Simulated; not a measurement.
# 1T-SnBr2 bilayer (AA) in a perpendicular field, part 4 of 4

Aim: how the 1T-SnBr2 bilayer (AA) screens a field along its normal, and what the field does to its bands. A positive field points along +c.

Plane-wave DFT, PBE-D3(BJ), built-in PAW (the session's first sound run).

So far, gap on the k-mesh (eV): step 2 (relaxing the slab) 2.07; step 4 (atoms held, field 0.1 V/Å) 2.02; step 5 (atoms held, field -0.1 V/Å) 2.02; step 9 (relaxing in the field, field 0.1 V/Å) 2.03; step 10 (relaxing in the field, field -0.1 V/Å) 2.03.

### 12. With spin-orbit coupling, k-mesh 12×12×1

This step: plane-wave DFT, PBE, fully relativistic PAW with spin-orbit coupling.

Heavy atoms split their bands by spin-orbit coupling, so this run uses fully relativistic files and two-component states.

The input, input.yaml:

```yaml
crystal:
  lattice:
    - [4.3080181595, 0.0, 0.0]
    - [-2.1540090797, 3.7308531661, 0.0]
    - [0.0, 0.0, 27.7574060698]
  atoms:
    - { symbol: Br, position: [0.6666666667, 0.3333333333, 0.32423779] }
    - { symbol: Sn, position: [0.0, 0.0, 0.385198842] }
    - { symbol: Br, position: [0.3333333333, 0.6666666667, 0.44597162] }
    - { symbol: Br, position: [0.6666666667, 0.3333333333, 0.55402838] }
    - { symbol: Sn, position: [0.0, 0.0, 0.614801158] }
    - { symbol: Br, position: [0.3333333333, 0.6666666667, 0.67576221] }
kpoints:
  mp_grid: { grid: [12, 12, 1] }
  band_path: { path: [[0, 0, 0], [0.12, 0, 0]], npoints: 24 }
hamiltonian:
  xc: pbe
  pseudopotentials: { kind: paw_fr }
magnetization:
  noncollinear: true
  spin_orbit: true
scf:
  occupations: { method: fermi_dirac, width: 0.05 }
  convergence: { dr2_threshold: 1.0e-09 }
efield:
  axis: 3
  dipole_correction: true
  ramp_position: 0.97
  ramp_width: 0.06
  amplitude: 0
output:
  write_potential: true
  write_density: true
  volumetric_format: npy
```

Launch:

```sh
dft run input.yaml --threads 4 --pin off --max-ram 12288MiB --backend cpu --events-out ev --progress --plain --runs-dir out
```

Numbers of over 12 decimals in the logs are rounded to 6 here.

The program printed:

```text
[...]
non-collinear run that drives no moment, with spin-orbit: no starting moment large enough to seed its density (crystal.atoms[].spin), no starting occupations that ask for one, no magnetisation constraint and no magnetic field, so the semilocal B_xc is pinned to zero
Crystal: 6 atoms, lattice volume = 446.133 Å³
Basis set: ecut = 420 eV, 8643 PW (Γ)
Bands: 68, of which v1, the nominal top of the filled ones, is band 56 counted from 1 (55 counted from 0)
Symmetry: 6 space group operations + 6 with time reversal
k-points: 19 of 144 (time reversal used)
Projection manifold: j_resolved (fully-relativistic pseudo-atomic orbitals)
[...]
SCF iter   1: F=—  HF=-23192.114815 eV  |F-HF|=—  |Δ(HF+E_count)|=         —  Δρ=1.42e-2  dr2=2.41e0  dr2_m=0.00e0 (ungated)  ethr=3.10e-3  |M|=0.00e0 ∫|m|=0.00e0 μB  |m|>n=0.0e0 m-floor=0.0e0 τ_xc=0.0e0  β_m=0.30  p=0.000 e·Å  D=6.85e-14 V/Å  ΔV_dip=-0.00 eV  dr2_dipole=4.08e-9  V_vac-E_F(+/−)=5.13/5.13 eV  ⟨swp⟩=11.2  Hψ=6864  notcnv=0
[...]
spin=Noncollinear: Resta preconditioning applied to the charge; magnetization (m_x, m_y, m_z) channels mix plain (no charge-response kernel on spin).
SCF iter   2: F=—  HF=-23191.580026 eV  |F-HF|=—  |Δ(HF+E_count)|=   5.35e-1  Δρ=7.96e-3  dr2=6.32e-1  dr2_m=0.00e0 (ungated)  ethr=3.10e-3  |M|=0.00e0 ∫|m|=0.00e0 μB  |m|>n=0.0e0 m-floor=0.0e0 τ_xc=0.0e0  β_m=0.46  p=-0.000 e·Å  D=-7.56e-6 V/Å  ΔV_dip=0.00 eV  dr2_dipole=1.03e-8  V_vac-E_F(+/−)=5.27/5.27 eV  ⟨swp⟩=2.3  Hψ=1669  notcnv=0  defer=124
[...]
SCF iter  12: F=-23191.475417 eV  HF=-23191.475417 eV  |F-HF|=8.37e-11  |Δ(HF+E_count)|=  3.97e-10  Δρ=1.01e-7  dr2=1.30e-10  dr2_m=0.00e0 (ungated)  ethr=1.79e-12  |M|=0.00e0 ∫|m|=0.00e0 μB  |m|>n=0.0e0 m-floor=0.0e0 τ_xc=0.0e0  p=-0.000 e·Å  D=-5.32e-7 V/Å  ΔV_dip=0.00 eV  dr2_dipole=2.92e-11  V_vac-E_F(+/−)=5.27/5.27 eV  ⟨swp⟩=10.8  Hψ=3893  notcnv=0
SCF 1 converged in 12 iterations: F = -23191.475417 eV  dr2 = 1.30e-10
[...]
SCF converged after 12 iterations
Magnetization: |M| = 0.0000 μB,  M = (+0.0000, +0.0000, +0.0000) μB
Absolute magnetization: 0.0000 μB (∫|m|)
  site 0: m = (+0.0000, +0.0000, +0.0000) μB, |m| = 0.0000 μB  (R = 1.24 Å)
  site 1: m = (+0.0000, +0.0000, +0.0000) μB, |m| = 0.0000 μB  (R = 1.24 Å)
  site 2: m = (+0.0000, +0.0000, +0.0000) μB, |m| = 0.0000 μB  (R = 1.24 Å)
  site 3: m = (+0.0000, +0.0000, +0.0000) μB, |m| = 0.0000 μB  (R = 1.24 Å)
  site 4: m = (+0.0000, +0.0000, +0.0000) μB, |m| = 0.0000 μB  (R = 1.24 Å)
  site 5: m = (+0.0000, +0.0000, +0.0000) μB, |m| = 0.0000 μB  (R = 1.24 Å)
Free energy (F): -23191.475417 eV
[...]
Internal energy: -23191.475417 eV  (E = F + TS)
E sigma→0 (E₀):  -23191.475417 eV
Fermi energy:    -0.728885 eV
Dipole field:    D = 0.000004 V/Å  (p = 0.000011 e·Å, saw-weighted, corrected)
Work function:   Φ+ = 5.2687 eV   Φ− = 5.2689 eV
[...]
--- Band table (eV; the first three rows and the last of 19) ---
  k-point 0: bands = [... 52 lower, -2.5608, -2.5608, -2.0207, -2.0207, 0.2137, 0.2137, 0.3669, 0.3669, ... 8 higher]
  k-point 1: bands = [... 52 lower, -2.3349, -2.3349, -1.9841, -1.9841, 0.4245, 0.4245, 0.5447, 0.5447, ... 8 higher]
  k-point 2: bands = [... 52 lower, -2.0690, -2.0690, -1.9384, -1.9384, 0.7820, 0.7820, 0.9243, 0.9243, ... 8 higher]
  k-point 18: bands = [... 52 lower, -2.0542, -2.0542, -1.7968, -1.7968, 1.7204, 1.7204, 1.9740, 1.9740, ... 8 higher]
```

Elapsed: 77 s, on 4 threads of Intel Xeon Platinum 8488C (Sapphire Rapids), shared host; peak memory 2.9 GiB; 5 min of CPU time.

This step gave:

```
gap on the k-mesh                  : 2.010 eV
dipole along the normal            : 1.07e-5 e·Å
gap along the path                 : 2.178 eV
smallest direct gap along the path : 2.234 eV
ionisation energy, upper face      : 6.337 eV
electron affinity, upper face      : 4.326 eV
gap, the smaller of path and mesh  : 2.010 eV
```

The electronic bands at the labelled points (eV, zero at the Fermi level of the run, which the smearing sets inside the gap):

| point | band 53 | band 54 | band 55 | band 56 | band 57 | band 58 | band 59 | band 60 |
| --- | --- | --- | --- | --- | --- | --- | --- | --- |
| Γ | -1.83 | -1.83 | -1.29 | -1.29 | 0.94 | 0.94 | 1.10 | 1.10 |
| halfway | -1.70 | -1.70 | -1.27 | -1.27 | 1.06 | 1.06 | 1.19 | 1.19 |
| end | -1.46 | -1.46 | -1.24 | -1.24 | 1.33 | 1.33 | 1.44 | 1.44 |

The gap is 2.01 eV, with the valence edge 6.34 eV and the conduction edge 4.33 eV under the upper vacuum level.

### 13. With spin-orbit coupling, k-mesh 12×12×1, field 0.1 V/Å

The same in a field along the normal.

input.yaml, as its differences from that of step 12:

```diff
@@ -27,5 +27,5 @@
   dipole_correction: true
-  ramp_position: 0.97
-  ramp_width: 0.06
-  amplitude: 0
+  ramp_position: 0.9604
+  ramp_width: 0.0793
+  amplitude: 0.1
 output:
```

The program printed:

```text
[...]
Crystal: 6 atoms, lattice volume = 446.133 Å³
Basis set: ecut = 420 eV, 8643 PW (Γ)
Bands: 68, of which v1, the nominal top of the filled ones, is band 56 counted from 1 (55 counted from 0)
Symmetry: 6 space group operations + 6 with time reversal
k-points: 19 of 144 (time reversal used)
[...]
k-point 1: bands = [... 52 lower, -2.3558, -2.3395, -1.9708, -1.9693, 0.3814, 0.3920, 0.5792, 0.5840, ... 8 higher]
  k-point 2: bands = [... 52 lower, -2.1093, -2.0973, -1.9044, -1.9039, 0.7453, 0.7511, 0.9540, 0.9593, ... 8 higher]
  k-point 18: bands = [... 52 lower, -2.0768, -2.0750, -1.7771, -1.7746, 1.6990, 1.7076, 1.9520, 1.9606, ... 8 higher]
[key lines of the parts left out:]
SCF converged after 12 iterations
Magnetization: |M| = 0.0000 μB,  M = (+0.0000, +0.0000, +0.0000) μB
Free energy (F): -23191.479728 eV
Fermi energy:    -0.729748 eV
Dipole field:    D = 0.034969 V/Å  (p = 0.086217 e·Å, saw-weighted, corrected)
```

Elapsed: 71 s, on 4 threads; peak memory 2.9 GiB.

This step gave:

| Quantity | Value |
| --- | --- |
| gap on the k-mesh | 1.956 eV |
| dipole along the normal | 0.08622 e·Å |
| gap along the path | 2.123 eV |
| smallest direct gap along the path | 2.193 eV |
| gap, the smaller of path and mesh | 1.956 eV |

The dipole is 0.0862 e·Å, and the gap 1.956 eV.

### 14. Varying the input

This step: plane-wave DFT, PBE-D3(BJ), built-in PAW.

An input spoilt on purpose, to show how the run answers: it repeats the earlier run at 0.1 V/Å with kpoints.mp_grid.grid from [18, 18, 1] to [0, 18, 1], and scf.max_iter set to 50.

input.yaml, the sections that differ from step 13:

```yaml
kpoints:
  mp_grid: { grid: [0, 18, 1] }
  band_path:
    path: [[0, 0, 0], [0.5, 0, 0], [0.33333333, 0.33333333, 0], [0, 0, 0]]
    npoints: 16
hamiltonian:
  xc: pbe
  dispersion: d3bj
scf:
  occupations: { method: fermi_dirac, width: 0.05 }
  convergence: { dr2_threshold: 1.0e-10 }
  max_iter: 50
# crystal, efield, output: as in step 13
# magnetization: removed
```

The program printed:

```text
Error: invalid value for `kpoints.mp_grid.grid`: each dimension must be in 1..=255
```

Wall time 0.06 s (4 threads); peak memory 0.1 GiB.

The input was rejected at the start.

The program's message: “Error: invalid value for `kpoints.mp_grid.grid`: each dimension must be in 1..=255”

The fault put into the input: a zero in the mesh.

### 15. The same run with other settings

This step: plane-wave DFT, PBE-D3(BJ), built-in PAW, but for the change named below.

Another changed input: it repeats the earlier run at 0.1 V/Å with basis.ecutwfc to 600 eV, scf.mixing.algorithm to msr1, scf.mixing.beta to 0.05, scf.mixing.ndim to 2 and hamiltonian.xc from pbe to lda.

input.yaml, as its differences from that of step 14:

```diff
@@ -13,3 +13,3 @@
 kpoints:
-  mp_grid: { grid: [0, 18, 1] }
+  mp_grid: { grid: [18, 18, 1] }
   band_path:
@@ -18,3 +18,3 @@
 hamiltonian:
-  xc: pbe
+  xc: lda
   dispersion: d3bj
@@ -23,3 +23,3 @@
   convergence: { dr2_threshold: 1.0e-10 }
-  max_iter: 50
+  mixing: { algorithm: msr1, beta: 0.05, ndim: 2 }
 efield:
@@ -34 +34,3 @@
   volumetric_format: npy
+basis:
+  ecutwfc: "600 eV"
```

The program printed:

```text
Warning: the engine holds no damping parameters fitted to this dispersion correction and functional, so the run takes those fitted to pbe (hamiltonian.dispersion, under Limitations)
[...]
Crystal: 6 atoms, lattice volume = 446.133 Å³
Basis set: ecut = 600 eV, 14925 PW (Γ)
Bands: 34, of which v1, the nominal top of the filled ones, is band 28 counted from 1 (27 counted from 0)
Symmetry: 6 space group operations
k-points: 37 of 324 (time reversal used)
[...]
SCF iter   1: F=—  HF=-22540.363455 eV  |F-HF|=—  |Δ(HF+E_count)|=         —  Δρ=1.41e-2  dr2=2.25e0  ethr=3.10e-3  p=0.102 e·Å  D=4.13e-2 V/Å  ΔV_dip=-1.15 eV  dr2_dipole=1.01e-3  V_vac-E_F(+/−)=6.13/4.79 eV  ⟨swp⟩=10.1  Hψ=6593  notcnv=0
[...]
SCF iter  21: F=-22539.696279 eV  HF=-22539.696279 eV  |F-HF|=1.46e-11  |Δ(HF+E_count)|=  1.46e-11  Δρ=5.01e-8  dr2=1.81e-11  ethr=1.00e-12  p=0.087 e·Å  D=3.52e-2 V/Å  ΔV_dip=-0.98 eV  dr2_dipole=1.37e-12  V_vac-E_F(+/−)=6.31/4.80 eV  ⟨swp⟩=8.4  Hψ=3120  notcnv=0
SCF 1 converged in 21 iterations: F = -22539.696279 eV  dr2 = 1.81e-11
[...]
SCF converged after 21 iterations
Free energy (F): -22539.696279 eV
[...]
Internal energy: -22539.696279 eV  (E = F + TS)
E sigma→0 (E₀):  -22539.696279 eV
Fermi energy:    -1.080296 eV
Dipole field:    D = 0.035161 V/Å  (p = 0.086689 e·Å, saw-weighted, corrected)
Work function:   not extracted (applied field tilts the vacuum); planar V_es + V_field profile in the machine report
[...]
--- Band table (eV; the first three rows and the last of 37) ---
  k-point 0: bands = [... 24 lower, -3.5235, -3.5235, -2.9278, -2.3414, -0.2234, 0.0077, 1.3440, 1.3440, ... 2 higher]
  k-point 1: bands = [... 24 lower, -3.5474, -3.4996, -2.7990, -2.3157, -0.1194, 0.0986, 1.3046, 1.3717, ... 2 higher]
  k-point 2: bands = [... 24 lower, -3.4895, -3.4706, -2.5703, -2.2683, 0.1339, 0.3344, 1.1939, 1.3908, ... 2 higher]
  k-point 36: bands = [... 24 lower, -3.5870, -3.5682, -2.3923, -2.0831, 1.4601, 1.4707, 1.8473, 1.8616, ... 2 higher]
```

Elapsed: 41 s, on 4 threads; peak memory 1.6 GiB; 2.6 min of CPU time.

Numbers from this step:

```yaml
gap_on_the_k_mesh: 1.860 eV
dipole_along_the_normal: 0.08669 e·Å
gap_along_the_path: 1.860 eV
smallest_direct_gap_along_the_path: 2.118 eV
gap_the_smaller_of_path_and_mesh: 1.860 eV
```

The electronic bands at the labelled points (eV, zero at the Fermi level of the run, which the smearing sets inside the gap):

| point | band 25 | band 26 | band 27 | band 28 | band 29 | band 30 | band 31 | band 32 |
| --- | --- | --- | --- | --- | --- | --- | --- | --- |
| Γ | -2.44 | -2.44 | -1.85 | -1.26 | 0.86 | 1.09 | 2.42 | 2.42 |
| halfway | -2.40 | -2.39 | -1.38 | -1.10 | 1.59 | 1.90 | 2.60 | 2.80 |
| M | -2.58 | -2.47 | -1.66 | -1.46 | 1.75 | 1.95 | 3.00 | 3.15 |
| halfway | -2.58 | -2.46 | -1.38 | -1.22 | 2.20 | 2.35 | 2.85 | 3.02 |
| K | -2.51 | -2.49 | -1.31 | -1.00 | 2.54 | 2.55 | 2.93 | 2.94 |
| halfway | -2.56 | -2.34 | -1.24 | -1.09 | 2.10 | 2.19 | 2.35 | 2.52 |
| Γ | -2.44 | -2.44 | -1.85 | -1.26 | 0.86 | 1.09 | 2.42 | 2.42 |

| quantity | this run | earlier run | difference |
| --- | --- | --- | --- |
| dipole along the normal (e·Å) | 0.08669 | 0.08609 | 6.0e-4 |
| gap along the path (eV) | 1.860 | 2.017 | -0.16 |
| smallest direct gap along the path (eV) | 2.118 | 2.271 | -0.15 |
| gap on the k-mesh (eV) | 1.860 | 2.017 | -0.16 |

What moves beyond 0.01 in its unit (for the dipole 0.5 % and 5e-5 e·Å): gap along the path (-0.158 eV), gap on the k-mesh (-0.158 eV), smallest direct gap along the path (-0.153 eV) and dipole along the normal (+0.000598 e·Å).

### 16. What came out

- gap without field: 2.07 eV
- ionisation energy, upper face: 6.35 eV
- electron affinity, upper face: 4.28 eV
- equivalent conductor thickness, atoms held: 9.69 Å
- equivalent conductor thickness, atoms relaxed: 10.3 Å

What this shows: The induced dipole equals that of a perfect conductor 9.69 Å thick, while the outer atoms lie 9.76 Å apart; an out-of-plane ε follows only once a thickness t is chosen, by 1 − 1/ε = 9.69 Å / t. The gap goes from 2.07 eV to 1.48 eV at 0.5 V/Å. Letting the atoms follow the field adds 0.61 Å to the equivalent conductor thickness: the ionic part of the response. With the field reversed the gap is 1.77 eV at -0.3 V/Å. Semilocal functionals give gaps that are too small, and excitons are not included. The field series itself is without spin-orbit coupling.

[Logs are printed without paths, hosts, clocks, repeated set-up lines and the standing remarks that a program may print on its own settings, such as how far it seeks lower states.]

[Hosts, paths, dates, database ids (printed as entryN), source tags and the programs' standing remarks are cut or masked in the printed files.]

[Maps of the electrostatic potential energy from the program leave out the sawtooth potential of an applied field or a dipole correction, so their vacuum need not be flat; planar profiles and work functions include it.]
